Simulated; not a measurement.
Entries from a set of simulations; values are calculated unless marked as measured.

```json
{"subject": "Simulated STM of H-type NbSTe, 2 layers, 3R stacking", "lattice_ang": [[3.491, 0.0, -0.0], [-1.7455, 3.0233, 0.0], [0.0, 0.0, 26.7386]], "atoms": [["Te", 0.3333, 0.6667, 0.3179], ["Nb", 1.0, 1.0, 0.3913], ["S", 0.3333, 0.6667, 0.4442], ["Te", 0.6667, 0.3333, 0.5557], ["Nb", 0.3333, 0.6667, 0.6294], ["S", 0.6667, 0.3333, 0.6821]], "method": "plane-wave DFT, PBE-D4, built-in PAW; Tersoff-Hamann images (and 1 further level or step)", "program": "unnamed code", "settings_of_one_run": "cutoff 420 eV, 18×18×1 k-mesh, smearing width 0.05 eV, collinear spin, surface H-type NbSTe, 2 layers, 3R stacking, biases (-1.2, -2, -2.8, 1.2, 2, 2.8) V, heights (3, 5) Å, starting moments 0.02 0.24 0.03 -0.02 -0.26 -0.04 μB", "cost": "4 runs, 6.6 min in all on 4 threads of Arm Neoverse V2, shared host (the runs of this entry)", "notes": "In doubt: warnings of the run leave room for a lower electronic state (in some of the runs), so energies may not be the lowest and differences between runs may mislead. The run is spin-polarised, with a total moment of -0.09 μB a cell (absolute 1.04). The program’s warnings: xc potential rough in thin density. Spin-orbit coupling is left out, which matters for the bands of elements this heavy. The program flags that a lower electronic or magnetic state may exist in some of these runs, so differences between them are in doubt.", "results": {"work_function": "5.50 eV", "filled_states_sample_bias_minus_1p2_v_setpoint_the_mean_density_at_3_a": "corrugation 0.70 Å, highest over S", "filled_states_sample_bias_minus_1p2_v_setpoint_the_mean_density_at_5_a": "corrugation 0.24 Å, highest over S", "filled_states_sample_bias_minus_2_v_setpoint_the_mean_density_at_3_a": "corrugation 0.68 Å, highest over S", "filled_states_sample_bias_minus_2_v_setpoint_the_mean_density_at_5_a": "corrugation 0.22 Å, highest over S", "filled_states_sample_bias_minus_2p8_v_setpoint_the_mean_density_at_3_a": "corrugation 0.57 Å, highest over S", "filled_states_sample_bias_minus_2p8_v_setpoint_the_mean_density_at_5_a": "corrugation 0.19 Å, highest over S", "empty_states_sample_bias_plus_1p2_v_setpoint_the_mean_density_at_3_a": "corrugation 0.37 Å, highest over S", "empty_states_sample_bias_plus_1p2_v_setpoint_the_mean_density_at_5_a": "corrugation 0.049 Å, highest over S", "empty_states_sample_bias_plus_2_v_setpoint_the_mean_density_at_3_a": "corrugation 0.39 Å, highest over S", "empty_states_sample_bias_plus_2_v_setpoint_the_mean_density_at_5_a": "corrugation 0.058 Å, highest over S", "empty_states_sample_bias_plus_2p8_v_setpoint_the_mean_density_at_3_a": "corrugation 0.34 Å, highest over S", "empty_states_sample_bias_plus_2p8_v_setpoint_the_mean_density_at_5_a": "corrugation 0.044 Å, highest over S"}}
```

[Logs are printed without paths, hosts, clocks, repeated set-up lines and the standing remarks that a program may print on its own settings, such as how far it seeks lower states.]

[Hosts, paths, dates, database ids (printed as entryN), source tags and the programs' standing remarks are cut or masked in the printed files.]
